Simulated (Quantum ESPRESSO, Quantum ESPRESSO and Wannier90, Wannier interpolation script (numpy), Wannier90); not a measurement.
## 1T MoSe2 monolayer: intrinsic spin Hall effect

Wanted: a Wannier model of 1T MoSe2 monolayer with spin–orbit coupling and its spin Hall conductivity.

Program: Quantum ESPRESSO and Wannier90. Level of theory: PBE, plane waves, spinors with spin–orbit coupling; Wannier interpolation. Results are calculated unless marked as measured.

Most raw output is cut from this account.

## (1) Set-up

The cell holds 3 atoms: 1 Mo and 2 Se. Its edges and angles: a = 3.759 Å, b = 3.759 Å, c = 16.160 Å, α = 90.0°, β = 90.0°, γ = 120.0°. own sheet built from covalent radii, 13 A of vacuum; start for a relaxation. Vacuum lies along c.

 

## (2) Coarse relaxation

The built sheet is only a guess, so atoms and in-plane cell are relaxed first, cheaply: no spin–orbit coupling and a coarse mesh. The height of the cell is held.

Contents of relax.in:

```
&control
  calculation = 'vc-relax', prefix = 'w', outdir = './tmp', pseudo_dir = './pseudo', forc_conv_thr = 2e-03, etot_conv_thr = 1e-5, nstep = 45
/
&system
  ibrav = 0, nat = 3, ntyp = 2
  ecutwfc = 77
  occupations = 'smearing', smearing = 'fd', degauss = 0.003675
/
&electrons
  conv_thr = 1e-09, mixing_beta = 0.4, electron_maxstep = 100
/
&ions
/
&cell
  cell_dofree = '2Dxy', press_conv_thr = 2.0
/
CELL_PARAMETERS angstrom
 3.7592800000 0.0000000000 0.0000000000
 -1.8796400000 3.2556320000 0.0000000000
 0.0000000000 0.0000000000 16.1600000000
ATOMIC_SPECIES
 Mo 1.0 Mo.upf
 Se 1.0 Se.upf
ATOMIC_POSITIONS crystal
 Mo 0.0000000000 0.0000000000 0.5000000000
 Se 0.3333333300 0.6666666700 0.5978343400
 Se 0.6666666700 0.3333333300 0.4021656600
K_POINTS automatic
 5 5 1 0 0 0
```

Launch:

```bash
$ OMP_NUM_THREADS=1 mpirun -n 4 pw.x -nk 4 -in relax.in > relax.out
```

Wall time 2.7 min (4 MPI ranks of Arm Neoverse V2, shared host); 11 min of CPU time.

Over 13 geometries the lattice constant goes from 3.759 to 3.297 Å and the thickness between the outer atoms from 3.16 to 3.42 Å; the total force ends at 3.0e-4 eV/Å.

## (3) Relaxation

A finer mesh and a tighter force limit finish the relaxation; a new start also renews the basis for the changed cell.

Contents of relax.in:

```
&control
  calculation = 'vc-relax', prefix = 'w', outdir = './tmp', pseudo_dir = './pseudo', forc_conv_thr = 4e-04, etot_conv_thr = 1e-5, nstep = 45
/
&system
  ibrav = 0, nat = 3, ntyp = 2
  ecutwfc = 77
  occupations = 'smearing', smearing = 'fd', degauss = 0.003675
/
&electrons
  conv_thr = 1e-09, mixing_beta = 0.4, electron_maxstep = 100
/
&ions
/
&cell
  cell_dofree = '2Dxy', press_conv_thr = 0.5
/
CELL_PARAMETERS angstrom
 3.2973835839 0.0000000000 0.0000000000
 -1.6486917920 2.8556179497 0.0000000000
 0.0000000000 0.0000000000 16.1600000000
ATOMIC_SPECIES
 Mo 1.0 Mo.upf
 Se 1.0 Se.upf
ATOMIC_POSITIONS crystal
 Mo 0.0000000000 0.0000000000 0.5000000000
 Se 0.3333333333 0.6666666667 0.6058218598
 Se 0.6666666667 0.3333333333 0.3941781402
K_POINTS automatic
 8 8 1 0 0 0
```

Run time: 1.9 min. Hardware: 4 MPI ranks; 7.4 min of CPU time.

Over 8 geometries the lattice constant goes from 3.297 to 3.274 Å and the thickness between the outer atoms from 3.42 to 3.46 Å; the total force ends at 0.004 eV/Å.

## (4) SCF on spinors

Without spin–orbit coupling the spin Hall conductivity of a non-magnetic crystal vanishes, so the run uses two-component states. It also sets the energy scale for the windows of the Wannier step.

Contents of scf.in:

```
&control
  calculation = 'scf', prefix = 'w', outdir = './tmp', pseudo_dir = './pseudo'
/
&system
  ibrav = 0, nat = 3, ntyp = 2
  ecutwfc = 73
  occupations = 'smearing', smearing = 'fd', degauss = 0.003675
  nbnd = 59
  noncolin = .true., lspinorb = .true.
/
&electrons
  conv_thr = 1e-09, mixing_beta = 0.1, mixing_mode = 'local-TF', electron_maxstep = 100
/
CELL_PARAMETERS angstrom
 3.27434857 0.00000000 0.00000000
 -1.63717429 2.83566904 0.00000000
 0.00000000 0.00000000 16.16000000
ATOMIC_SPECIES
 Mo 1.0 Mo.upf
 Se 1.0 Se.upf
ATOMIC_POSITIONS crystal
 Mo 0.00000000 0.00000000 0.50000000
 Se 0.33333333 0.66666667 0.60691853
 Se 0.66666667 0.33333333 0.39308147
K_POINTS automatic
 7 7 1 0 0 0
```

Launch:

```bash
$ OMP_NUM_THREADS=1 mpirun -n 4 pw.x -nk 4 -in scf.in > scf.out
```

The job ended after 90 s (4 MPI ranks).

Numbers from this step:

| Item | Value |
| --- | --- |
| Fermi energy | 2.764 eV |

The run, held to time reversal, converged; its Fermi energy lies at 2.76 eV on this program's zero.

## (5) Reference path

A path that lies mostly off the mesh serves as the test of the interpolation.

Contents of bands.in:

```
&control
  calculation = 'bands', prefix = 'w', outdir = './tmp', pseudo_dir = './pseudo', verbosity = 'low'
/
&system
  ibrav = 0, nat = 3, ntyp = 2
  ecutwfc = 73
  occupations = 'smearing', smearing = 'fd', degauss = 0.003675
  nbnd = 59
  noncolin = .true., lspinorb = .true.
/
&electrons
  conv_thr = 1e-09, mixing_beta = 0.1, mixing_mode = 'local-TF', electron_maxstep = 100, diago_full_acc = .true.
/
CELL_PARAMETERS angstrom
 3.27434857 0.00000000 0.00000000
 -1.63717429 2.83566904 0.00000000
 0.00000000 0.00000000 16.16000000
ATOMIC_SPECIES
 Mo 1.0 Mo.upf
 Se 1.0 Se.upf
ATOMIC_POSITIONS crystal
 Mo 0.00000000 0.00000000 0.50000000
 Se 0.33333333 0.66666667 0.60691853
 Se 0.66666667 0.33333333 0.39308147
K_POINTS crystal_b
4
 0.00000000 0.00000000 0.00000000 10
 0.50000000 -0.00000000 0.00000000 10
 0.33333333 0.33333333 0.00000000 10
 0.00000000 0.00000000 0.00000000 10
```

Launch:

```bash
$ OMP_NUM_THREADS=1 mpirun -n 4 pw.x -nk 4 -in bands.in > bands.out
```

It took 2.5 min on 4 MPI ranks; 10 min of CPU time.

## (6) Non-self-consistent run

This interface needs every point of a uniform mesh, without symmetry, and many empty states for the outer window.

Contents of nscf.in:

```
&control
  calculation = 'nscf', prefix = 'w', outdir = './tmp', pseudo_dir = './pseudo', verbosity = 'low'
/
&system
  ibrav = 0, nat = 3, ntyp = 2
  ecutwfc = 73
  occupations = 'smearing', smearing = 'fd', degauss = 0.003675
  nbnd = 122
  noncolin = .true., lspinorb = .true.
  nosym = .true., noinv = .true.
/
&electrons
  conv_thr = 1e-09, mixing_beta = 0.1, mixing_mode = 'local-TF', electron_maxstep = 100, diago_full_acc = .true.
/
CELL_PARAMETERS angstrom
 3.27434857 0.00000000 0.00000000
 -1.63717429 2.83566904 0.00000000
 0.00000000 0.00000000 16.16000000
ATOMIC_SPECIES
 Mo 1.0 Mo.upf
 Se 1.0 Se.upf
ATOMIC_POSITIONS crystal
 Mo 0.00000000 0.00000000 0.50000000
 Se 0.33333333 0.66666667 0.60691853
 Se 0.66666667 0.33333333 0.39308147
K_POINTS crystal
25
 0.0000000000 0.0000000000 0.0000000000 0.04000000
 0.0000000000 0.2000000000 0.0000000000 0.04000000
 0.0000000000 0.4000000000 0.0000000000 0.04000000
 ... (the rest of the uniform mesh)
```

Launch:

```bash
$ OMP_NUM_THREADS=1 mpirun -n 4 pw.x -nk 4 -in nscf.in > nscf.out
```

Elapsed: 7.1 min, on 4 MPI ranks; 29 min of CPU time.

## (7) The interface to Wannier90

Overlaps between neighbouring points give spreads and the position operator; the spin matrices serve the spin current.

Contents of pw2wan.in:

```
&inputpp
  outdir = './tmp', prefix = 'w', seedname = 'w'
  write_mmn = .true., write_amn = .true., write_spn = .true., spn_formatted = .true.
/
```

Launch:

```bash
$ OMP_NUM_THREADS=1 mpirun -n 4 pw2wannier90.x -in pw2wan.in > pw2wannier90.out
```

The job ended after 42 s (4 MPI ranks).

## (8) Wannier90

The subspace is chosen for smoothness across the zone with the frozen states kept; with no localisation steps the functions are the projections of the trial orbitals on that subspace.

Contents of w.win:

```
num_wann = 28
num_bands = 94
exclude_bands = 1-28
dis_win_max = 24.19
dis_froz_max = 5.88
dis_num_iter = 100
dis_conv_tol = 1e-7
dis_mix_ratio = 0.8
num_iter = 0
conv_tol = 1e-6
conv_window = 4
num_print_cycles = 50
guiding_centres = true
spinors = true
spn_formatted = true
write_u_matrices = true
begin projections
f=0.000000,0.000000,0.500000:s;d
f=0.333333,0.666667,0.606919:s;p
f=0.666667,0.333333,0.393081:s;p
end projections
begin unit_cell_cart
ang
 3.27434857 0.00000000 0.00000000
 -1.63717429 2.83566904 0.00000000
 0.00000000 0.00000000 16.16000000
end unit_cell_cart
begin atoms_frac
Mo 0.00000000 0.00000000 0.50000000
Se 0.33333333 0.66666667 0.60691853
Se 0.66666667 0.33333333 0.39308147
end atoms_frac
mp_grid = 5 5 1
begin kpoints
 0.0000000000 0.0000000000 0.0000000000
 0.0000000000 0.2000000000 0.0000000000
 0.0000000000 0.4000000000 0.0000000000
 ... (the rest of the uniform mesh)
end kpoints
```

Launch:

```bash
$ OMP_NUM_THREADS=1 mpirun -n 4 wannier90.x w > wannier90.out
```

This step gave:

| Item | Value |
| --- | --- |
| gauge-invariant spread | 34.66 Å² |
| diagonal spread | 0.05472 Å² |
| off-diagonal spread | 10.12 Å² |
| total spread | 44.84 Å² |

## (9) Check of the interpolation

Before any sum the model is held against the path.

Contents of w.win:

```
(the same file with)
geninterp = true
```

Launch:

```bash
$ OMP_NUM_THREADS=1 postw90.x w > geninterp.out
```

Wannier model against the run's bands. The electronic bands at the labelled points (eV, zero at the Fermi level; # counts the bands kept):

```csv
point,#11,#12,#13,#14,#15,#16,#17,#18
Γ,-0.86,-0.86,-0.86,-0.86,0.25,0.25,0.61,0.61
halfway,-1.65,-1.65,-1.54,-1.54,0.28,0.28,0.85,0.85
M,-2.26,-2.26,-1.17,-1.17,0.85,0.85,1.19,1.19
halfway,-2.87,-2.87,-0.74,-0.74,0.79,0.79,1.16,1.16
K,-3.82,-3.82,0.12,0.12,0.25,0.25,0.84,0.84
halfway,-2.10,-2.10,-0.89,-0.89,-0.09,-0.09,0.93,0.93
Γ,-0.86,-0.86,-0.86,-0.86,0.25,0.25,0.61,0.61
```

The same for DFT:

```csv
point,#11,#12,#13,#14,#15,#16,#17,#18
Γ,-0.86,-0.86,-0.86,-0.86,0.25,0.25,0.61,0.61
M,-2.27,-2.27,-1.21,-1.21,0.91,0.91,1.36,1.36
K,-3.76,-3.76,0.11,0.11,0.22,0.22,0.77,0.77
Γ,-0.86,-0.86,-0.86,-0.86,0.25,0.25,0.61,0.61
```

Numbers from this step:

| Item | Value |
| --- | --- |
| miss along the path near the Fermi energy, r.m.s. | 0.0434 eV |
| miss along the path near the Fermi energy, largest | 0.1748 eV |

## (10) Berry-phase sums

Now the model is summed over the zone. Several meshes show the convergence; the finer ones use the symmetry of the state to skip equivalent points.

A script takes Wannier90's subspace and gauge as they are, with no iterations of its own, and reads the exact spin matrices. Pairs of states closer than 0.02 eV are damped in the spin and orbital sums (the key broadening serves the optics alone). Meshes are rounded to multiples of the Wannier mesh, and the results are averaged over the point group, which imposes its zeros and equalities. The cell holds 16.2 Å along the normal, vacuum included. Logs give S/cm of that cell; tables and results give the sheet's conductance, and components with a current or field along the normal have no meaning.

Contents of berry.in:

```
seed = w
model = wannier90
reduce_mesh = true
fermi_energy = 2.78728
temperature = 100
threads = 4
meshes = 60 60 1  125 125 1  185 185 1
outer_window = -12.48 24.19
frozen_window = -12.48 5.88
broadening = 0.05
filled_bands = 18
```

Launch:

```bash
$ python berry.py berry.in
```

The coarse mesh showed a gap, so the Fermi energy was left as typed; on the dense mesh the bands cross it and the electron count is off, so these sums are not taken as properties.

This step gave:

| Property | Result |
| --- | --- |
| least singular value of the projections | 0.2583 |
| miss along the path near the Fermi energy, r.m.s. | 0.0434 eV |
| miss along the path near the Fermi energy, largest | 0.1748 eV |

## (11) Spin Hall conductivity by postw90

postw90 gives one component by its own formula, as a check of size and sign.

Contents of w.win:

```
(the same file with)
berry = true
berry_task = shc
shc_method = qiao
berry_kmesh = 55 55 1
shc_alpha = 1
shc_beta = 2
shc_gamma = 3
kubo_adpt_smr = false
kubo_smr_fixed_en_width = 0.05
fermi_energy_min = 1.7873
fermi_energy_max = 3.7873
fermi_energy_step = 0.1
```

Launch:

```bash
$ OMP_NUM_THREADS=1 mpirun -n 4 postw90.x w > shc.out
```

T = 0 K, mesh [55, 55, 1]. Table of spin Hall conductivity, z:xy by shift of the Fermi energy, zero at the Fermi energy typed for the model:

```csv
shift of the Fermi energy (eV),"spin Hall conductivity, z:xy ((hbar/e) e²/h)"
-1.000,-0.192
-0.900,-0.164
-0.800,-0.172
-0.700,-0.203
-0.600,-0.248
-0.500,-0.326
-0.400,-0.44
-0.300,-0.64
-0.200,-1.12
-0.100,-1.37
0.000,-0.712
0.100,-0.174
0.200,0.12
0.300,-0.516
0.400,-1.69
0.500,-0.189
0.600,0.646
0.700,0.69
0.800,1.50
0.900,1.24
1.000,0.481
```

The scan is centred on the Fermi energy typed for the model. At zero temperature and on this coarse mesh it is a rough check.

## (12) Results

```
Hall conductivities : none obtained
```

**Reading.** No Hall value is taken from this chain: the electron count at the typed Fermi energy is off, as told above.

[Logs and program files are shortened in this print: banners, set-up blocks, solver, clock and traceback lines can be left out without a mark of their own.]

[Logs are printed without paths, hosts, clocks, repeated set-up lines and the standing remarks that a program may print on its own settings, such as how far it seeks lower states.]

[Hosts, paths, dates, database ids (printed as entryN), source tags and the programs' standing remarks are cut or masked in the printed files.]

[Where a cell is said to come from a database of computed structures, the database is the Materials Project.]

[Lattice constants of own cells that a recipe calls measured were typed without a cited source.]

[This study's Quantum ESPRESSO runs used version 7.5.]
